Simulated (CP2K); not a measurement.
# Core excitations of 1,1-difluoroethylene

Where do the core excitations of 1,1-difluoroethylene lie (F K and C K edges), and which settings decide that?

Main program and level: CP2K 2026.2; linear-response TDDFT with core-valence separation, all-electron GAPW.

### Step 1. Set-up

Bond lengths: C1–C2 1.332 Å, C2–F3 1.348 Å, C2–F4 1.348 Å, C1–H5 1.083 Å, C1–H6 1.083 Å. Angles: C1–C2–F3 119.9°, C1–C2–F4 119.9°, F3–C2–F4 120.2°, C2–C1–H5 120.5°, C2–C1–H6 120.5°, H5–C1–H6 119.1°.

### Step 2. Relaxing the start structure

The start structure is a rough guess, built from the bonding pattern.

run.inp reads:

```
&GLOBAL
  PROJECT mol
  RUN_TYPE GEO_OPT
  PRINT_LEVEL LOW
  PREFERRED_DIAG_LIBRARY SCALAPACK
&END GLOBAL
&MOTION
  &GEO_OPT
    OPTIMIZER BFGS
    MAX_ITER 60
    MAX_FORCE 6.0E-4
    MAX_DR 6.0E-3
    RMS_DR 3.0E-3
  &END GEO_OPT
&END MOTION
&FORCE_EVAL
  &DFT
    BASIS_SET_FILE_NAME BASIS_MOLOPT_UZH
    POTENTIAL_FILE_NAME POTENTIAL_UZH
    CHARGE 0
    &MGRID
      CUTOFF 320
      REL_CUTOFF 40
    &END MGRID
    &SCF
      EPS_SCF 1.0E-6
      MAX_SCF 60
    &END SCF
    &XC
      &XC_FUNCTIONAL PBE
      &END XC_FUNCTIONAL
    &END XC
  &END DFT
  &SUBSYS
    &CELL
      ABC 10 10 10
      PERIODIC XYZ
    &END CELL
    &TOPOLOGY
      &CENTER_COORDINATES
      &END CENTER_COORDINATES
    &END TOPOLOGY
    &COORD
      C     0.699500   -0.086800   -0.051800
      C    -0.618500    0.076700    0.045800
      F    -1.425700   -1.000800    0.113000
      F    -1.140500    1.319200    0.077000
      H     1.356400    0.772100   -0.106400
      H     1.128700   -1.080400   -0.077700
    &END COORD
    &KIND C
      BASIS_SET TZV2P-MOLOPT-PBE-GTH-q4
      POTENTIAL GTH-PBE-q4
    &END KIND
    &KIND F
      BASIS_SET TZV2P-MOLOPT-PBE-GTH-q7
      POTENTIAL GTH-PBE-q7
    &END KIND
    &KIND H
      BASIS_SET TZV2P-MOLOPT-PBE-GTH-q1
      POTENTIAL GTH-PBE-q1
    &END KIND
  &END SUBSYS
&END FORCE_EVAL
```

Started as:

```bash
$ OMP_NUM_THREADS=2 cp2k.psmp -i run.inp -o run.out
```

Numbers of over 12 decimals in the logs are rounded to 6 here.

The program printed:

```text
 [... set-up and first SCF ...]
    14 DIIS/Diag.  0.11E-05    0.3     0.00000086       -61.0146640130 -1.55E-11
  *** SCF run converged in    14 steps ***
  Electronic density on regular grids:        -23.9999944067        0.0000055933
  Core density on regular grids:               23.9999999991       -0.0000000009
  Total charge density on r-space grids:        0.0000055924
  Total charge density g-space grids:           0.0000055924
  Overlap energy of the core charge distribution:               1.72366e-06
[...]
Total charge density on r-space grids:        0.0000000438
  Total charge density g-space grids:           0.0000000438
  Overlap energy of the core charge distribution:               1.80521e-06
  Self energy of the core charge distribution:               -158.182598
  Core Hamiltonian energy:                                     45.462813
  Hartree energy:                                              65.157307
  Exchange-correlation energy:                                -13.459095
  Total energy:                                               -61.021571
 ENERGY| Total FORCE_EVAL ( QS ) energy [hartree]            -61.021571
```

Wall time 2 min (2 threads of Arm Neoverse V2, shared host); peak memory 0.6 GiB.

The optimisation converged. Bond lengths (Å): C1–C2 1.326, C2–F3 1.341, C2–F4 1.341, C–H 1.085.

### Step 3. F K edge, PBEh(45%), aug-cc-pVTZ

One atom of each bonding pattern is excited: F3 (bonded to C), counted 2 times.

run.inp reads:

```
&GLOBAL
  PROJECT mol
  RUN_TYPE ENERGY
  PRINT_LEVEL LOW
  PREFERRED_DIAG_LIBRARY SCALAPACK
&END GLOBAL
&FORCE_EVAL
  &DFT
    BASIS_SET_FILE_NAME EMSL_BASIS_SETS
    POTENTIAL_FILE_NAME POTENTIAL
    AUTO_BASIS RI_XAS MEDIUM
    CHARGE 0
    &MGRID
      CUTOFF 300
      REL_CUTOFF 50
      NGRIDS 5
    &END MGRID
    &QS
      METHOD GAPW
    &END QS
    &POISSON
      PERIODIC NONE
      PSOLVER WAVELET
    &END POISSON
    &SCF
      SCF_GUESS ATOMIC
      EPS_SCF 1.0E-07
      MAX_SCF 60
    &END SCF
    &XC
      &XC_FUNCTIONAL
        &HYB_GGA_XC_PBEH
          _BETA 0.45
        &END HYB_GGA_XC_PBEH
      &END XC_FUNCTIONAL
      &HF
        FRACTION 0.45
        &MEMORY
          MAX_MEMORY 3000
        &END MEMORY
      &END HF
    &END XC
    &XAS_TDP
      &DONOR_STATES
        DEFINE_EXCITED BY_INDEX
        ATOM_LIST 3
        STATE_TYPES 1s
        N_SEARCH 4
        LOCALIZE
      &END DONOR_STATES
      TAMM_DANCOFF T
      N_EXCITED 30
      GRID F 150 200
      &KERNEL
        RI_REGION 3
        &XC_FUNCTIONAL
          &HYB_GGA_XC_PBEH
            _BETA 0.45
          &END HYB_GGA_XC_PBEH
        &END XC_FUNCTIONAL
        &EXACT_EXCHANGE
          FRACTION 0.45
        &END EXACT_EXCHANGE
      &END KERNEL
    &END XAS_TDP
    &LOCALIZE
    &END LOCALIZE
  &END DFT
  &SUBSYS
    &CELL
      ABC 11 11 11
      PERIODIC NONE
    &END CELL
    &TOPOLOGY
      &CENTER_COORDINATES
      &END CENTER_COORDINATES
    &END TOPOLOGY
    &COORD
      C     0.736997   -0.076271   -0.035511
      C    -0.580452    0.060088    0.027215
      F    -1.466490   -0.946469   -0.004910
      F    -1.233653    1.227080    0.132189
      H     1.372087    0.802682   -0.002561
      H     1.171511   -1.067110   -0.116422
    &END COORD
    &KIND C
      BASIS_SET aug-cc-pVTZ
      POTENTIAL ALL
    &END KIND
    &KIND F
      BASIS_SET aug-cc-pVTZ
      POTENTIAL ALL
    &END KIND
    &KIND H
      BASIS_SET aug-cc-pVTZ
      POTENTIAL ALL
    &END KIND
  &END SUBSYS
&END FORCE_EVAL
```

The program printed:

```text
[banner, memory and clock lines left out]
 [... set-up lines ...]
 [... banner ...]
 TOTAL NUMBERS AND MAXIMUM NUMBERS
  Total number of            - Atomic kinds:                                   3
                             - Atoms:                                          6
                             - Shell sets:                                    70
                             - Shells:                                        74
                             - Primitive Cartesian functions:                110
                             - Cartesian basis functions:                    270
                             - Spherical basis functions:                    230
  Maximum angular momentum of the orbital basis functions:                     3
 SCF PARAMETERS         Density guess:                                    ATOMIC
                        max_scf:                                              60
                        max_scf_history:                                       0
                        max_diis:                                              4
                        eps_scf:                                        1.00E-07
                        eps_scf_history:                                0.00E+00
                        eps_diis:                                       1.00E-01
                        eps_eigval:                                     1.00E-05
                        level_shift [a.u.]:                             0.000000
                        Mixing method:                           DIRECT_P_MIXING
                        No outer SCF
 Extrapolation method: initial_guess
 Number of electrons:                                                         32
 Number of occupied orbitals:                                                 16
 Number of molecular orbitals:                                                16
 Number of orbital functions:                                                230
 Number of independent orbital functions:                                    230
 SCF WAVEFUNCTION OPTIMIZATION
  Step     Update method      Time    Convergence         Total energy    Change
     1 P_Mix/Diag. 0.40E+00   17.8     0.30171007      -277.5665227327 -2.78E+02
     2 P_Mix/Diag. 0.40E+00    2.7     0.22226375      -277.2009282906  3.66E-01
     3 P_Mix/Diag. 0.40E+00    2.5     0.14769189      -277.0425591825  1.58E-01
     4 P_Mix/Diag. 0.40E+00    2.5     0.09957139      -276.9710526451  7.15E-02
     5 DIIS/Diag.  0.84E-02    2.5     0.07847851      -276.9369469580  3.41E-02
     6 DIIS/Diag.  0.34E-02    2.5     0.00046114      -276.8989701139  3.80E-02
     7 DIIS/Diag.  0.42E-02    2.4     0.00165503      -276.8989610834  9.03E-06
     8 DIIS/Diag.  0.16E-02    2.5     0.00144899      -276.8989872556 -2.62E-05
     9 DIIS/Diag.  0.29E-03    2.5     0.00033351      -276.8989903024 -3.05E-06
    10 DIIS/Diag.  0.51E-04    2.4     0.00001404      -276.8989904404 -1.38E-07
    11 DIIS/Diag.  0.17E-04    2.4     0.00000487      -276.8989904432 -2.83E-09
    12 DIIS/Diag.  0.11E-04    2.4     0.00000145      -276.8989904434 -1.62E-10
    13 DIIS/Diag.  0.20E-05    2.5     0.00000102      -276.8989904434 -5.54E-11
    14 DIIS/Diag.  0.36E-06    2.4     0.00000023      -276.8989904434 -5.97E-12
    15 DIIS/Diag.  0.40E-06    2.4     0.00000009      -276.8989904434 -2.27E-13
  *** SCF run converged in    15 steps ***
  Electronic density on regular grids:        -24.1839016766        7.8160983234
  Core density on regular grids:               32.0000000000        0.0000000000
  Hard and soft densities (Lebedev):         -158.8644753176     -151.0483766961
  Total Rho_soft + Rho1_hard - Rho1_soft      -32.0000002980
  Total charge density (r-space):              -0.0000002980
  Total Rho_soft + Rho0_soft (g-space):        -0.0000003488
  Overlap energy of the core charge distribution:               7.47522e-06
  Self energy of the core charge distribution:               -270.173221
  Core Hamiltonian energy:                                    -23.206205
  Hartree energy:                                              72.664619
  Exchange-correlation energy:                                 -7.808283
  Hartree-Fock Exchange energy:                               -14.010198
  GAPW| Exc from hard and soft atomic rho1:                   -10.377482
  GAPW| local Eh = 1 center integrals:                        -23.988229
  Total energy:                                              -276.898990
  !===========================================================================!
  !                              XAS TDP                                      !
  !    Starting TDDFPT driven X-rays absorption spectroscopy calculations     !
  !===========================================================================!
  # Create and initialize the XAS_TDP environment
 LOCALIZE| The spread relative to a set of orbitals is computed
 LOCALIZE| Orbitals to be localized: Those with index between          1 and        4
 LOCALIZE| Spread defined by the Berry phase operator
 LOCALIZE| Optimal unitary transformation generated by Jacobi algorithm
  XAS_TDP| Reference calculation: Restricted Closed-Shell Kohn-Sham
  XAS_TDP| Tamm-Dancoff Approximation (TDA): On
  XAS_TDP| Transition Dipole Representation: VELOCITY
  XAS_TDP| EPS_PGF_XAS: 1.0E-05 (= EPS_PGF_ORB)
  XAS_TDP| EPS_FILTER: 1.0E-10
  XAS_TDP| Radial Grid(s) Info: Kind,  na,  nr
                                   F, 150, 200
  XAS_TDP| RI Region's Radius:  3.00 Ang
  XAS_TDP| XC Kernel Functional(s) used for the kernel:
 [... set-up lines ...]
  XAS_TDP| Exact Exchange Kernel: Yes
  EXACT_EXCHANGE| Scale: 0.450
  EXACT_EXCHANGE| Potential : Coulomb
  EXACT_EXCHANGE| EPS_SCREENING: 1.0E-08
  XAS_TDP| Overlap matrix occupation:  1.00
  # Localizing core orbitals for better identification
    Spread Functional     sum_in -w_i ln(|z_in|^2)    sum_in w_i(1-|z_in|^2)
                          sum_in w_i(1-|z_in|^2)/n
    Initial Spread (Berry) :                 0.3315222761        0.3310522706
                                             0.0827630676
    Localization by iterative Jacobi rotation
    Localization  for spin   1 converged in      1 iterations
    Spread Functional     sum_in -w_i ln(|z_in|^2)    sum_in w_i(1-|z_in|^2)
                          sum_in w_i(1-|z_in|^2)/n
    Total Spread (Berry) :                   0.2807827638        0.2804339895
                                             0.0701084974
  # Diagonalize localized MOs wrt the KS matrix in the subspace of each excited
    atom for better donor state identification.
  # Assign the relevant subset of the    4  lowest energy MOs to excited atoms
                    Associated    Associated        Distance to   MO spread (Ang^2)
  Spin  MO index    atom index     atom kind    MO center (Ang)   -w_i ln(|z_ij|^2)
     1         1             3             F          9.870E-05           1.172E-02
  # Integrating the xc kernel on the atomic grids ...
      Excited atom, natoms in RI_REGION:
                 3                    5
  # Computing the RI 3-center Coulomb integrals ...
  # Computing the RI 3-center Exchange integrals for batch    1(/   1) of 1 atoms of kind: F
  # Start of calculations for donor state of type 1s for atom   3 of kind F
    The following localized MO(s) have been associated with the donor state(s)
    based on the overlap with the components of a minimal STO basis:
                                             Spin   MO index     overlap(sum)
                                                1          1          0.99911
    The next best overlap for spin 1 is 0.00000 for MO with index    1
    Mulliken population analysis retricted to the associated MO(s) yields:
                                                  Spin  MO index     charge
                                                     1         1      1.000
    Calculations done:
    First singlet XAS excitation energy (eV):                683.658480
  !===========================================================================!
  !     End of TDDFPT driven X-rays absorption spectroscopy calculations      !
  !===========================================================================!
 ENERGY| Total FORCE_EVAL ( QS ) energy [hartree]           -276.898990
```

Run time: 60 s. Hardware: 2 threads; peak memory 2.8 GiB.

230 basis functions. The leading line of an atom is its first one with 35 % of the strongest within 2.5 eV of its lowest line over the strength cut. The first lines with a strength over 0.0015, states within 0.01 eV together:

| atom | energy (eV) | states | strength, one atom |
| --- | --- | --- | --- |
| F3 (bonded to C), 2 alike | 683.66 | 1 | 0.0098 |
|  | 683.88 | 1 | 0.0242 |
|  | 685.24 | 1 | 0.0151 |
|  | 685.88 | 1 | 0.0028 |
|  | 686.02 | 1 | 0.0021 |
|  | 686.31 | 1 | 0.0022 |
|  | 686.62 | 1 | 0.0046 |

On this uncorrected scale the thresholds (GW2X ionisation energy less its shift, from the run below) lie at F3 686.6 eV; lines above them are discretised continuum.

Broadened with Gaussians of full width 0.5 eV, alike atoms added (oscillator strength per eV; rows of zeros left out):

| E (eV) | sum |
| --- | --- |
| 683.25 | 0.007 |
| 683.50 | 0.046 |
| 683.75 | 0.107 |
| 684.00 | 0.088 |
| 684.25 | 0.022 |
| 684.50 | 0.002 |
| 684.75 | 0.004 |
| 685.00 | 0.030 |
| 685.25 | 0.057 |
| 685.50 | 0.030 |
| 685.75 | 0.016 |
| 686.00 | 0.020 |
| 686.25 | 0.019 |
| 686.50 | 0.021 |
| 686.75 | 0.017 |
| 687.00 | 0.008 |
| 687.25 | 0.005 |
| 687.50 | 0.009 |
| 687.75 | 0.012 |
| 688.00 | 0.011 |
| 688.25 | 0.011 |
| 688.50 | 0.017 |
| 688.75 | 0.017 |
| 689.00 | 0.011 |
| 689.25 | 0.013 |
| 689.50 | 0.014 |
| 689.75 | 0.011 |
| 690.00 | 0.004 |
| 690.25 | 0.002 |
| 690.50 | 0.009 |
| 690.75 | 0.014 |
| 691.00 | 0.010 |
| 691.25 | 0.004 |
| 691.50 | 0.001 |
| 692.25 | 0.001 |
| 692.50 | 0.010 |
| 692.75 | 0.019 |
| 693.00 | 0.014 |
| 693.25 | 0.010 |
| 693.50 | 0.007 |
| 693.75 | 0.002 |
| 694.00 | 0.003 |

### Step 4. GW2X correction, F K edge

Changed: GW2X switched on. The orbitals of the earlier run with this functional and basis are copied in, so most of the SCF is skipped.

run.inp: that of step 3 with these lines changed.

```diff
@@ -25,3 +25,3 @@
     &SCF
-      SCF_GUESS ATOMIC
+      SCF_GUESS RESTART
       EPS_SCF 1.0E-07
@@ -64,2 +64,4 @@
       &END KERNEL
+      &GW2X
+      &END GW2X
     &END XAS_TDP
```

The program printed:

```text
 [... SCF ...]
 Total energy:                                              -276.898990
 [...]
  # Start of calculations for donor state of type 1s for atom   3 of kind F
    The following localized MO(s) have been associated with the donor state(s)
    based on the overlap with the components of a minimal STO basis:
                                             Spin   MO index     overlap(sum)
                                                1          1          0.99911
    The next best overlap for spin 1 is 0.00000 for MO with index    1
    Mulliken population analysis retricted to the associated MO(s) yields:
                                                  Spin  MO index     charge
                                                     1         1      1.000
    - GW2X correction for donor MO with spin  1 and MO index    1:
                             iteration                convergence (eV)
                                     1                       20.702377
                                     2                        5.075170
                                     3                        0.104574
                                     4                        0.000037
      Final GW2X shift for this donor MO (eV):   4.397675
    Calculations done:
    First singlet XAS excitation energy (eV):                688.056147
    Ionization potentials for XPS (GW2X):                    691.027933
  !===========================================================================!
  !     End of TDDFPT driven X-rays absorption spectroscopy calculations      !
  !===========================================================================!
 ENERGY| Total FORCE_EVAL ( QS ) energy [hartree]           -275.836801
```

Run time: 29 s. Hardware: 2 threads; peak memory 3.1 GiB.

The closing ENERGY line (-275.837 Ha) differs from the SCF total energy (-276.899 Ha); it is printed after the GW2X step and isn't used here.

Against PBEh(45%) in aug-cc-pVTZ, the leading line moves by +4.40 eV, to 688.06 eV.

| atom | GW2X shift (eV) | core ionisation energy (eV) | leading line (eV) | term value (eV) |
| --- | --- | --- | --- | --- |
| F3 | 4.40 | 691.03 | 688.06 | 2.97 |

(Continued in part 2 of 3.)

[Banner, clock and machine lines of the logs are left out without a mark of their own.]

[Logs are printed without paths, hosts, clocks, repeated set-up lines and the standing remarks that a program may print on its own settings, such as how far it seeks lower states.]

[Hosts, paths, dates, database ids (printed as entryN), source tags and the programs' standing remarks are cut or masked in the printed files.]
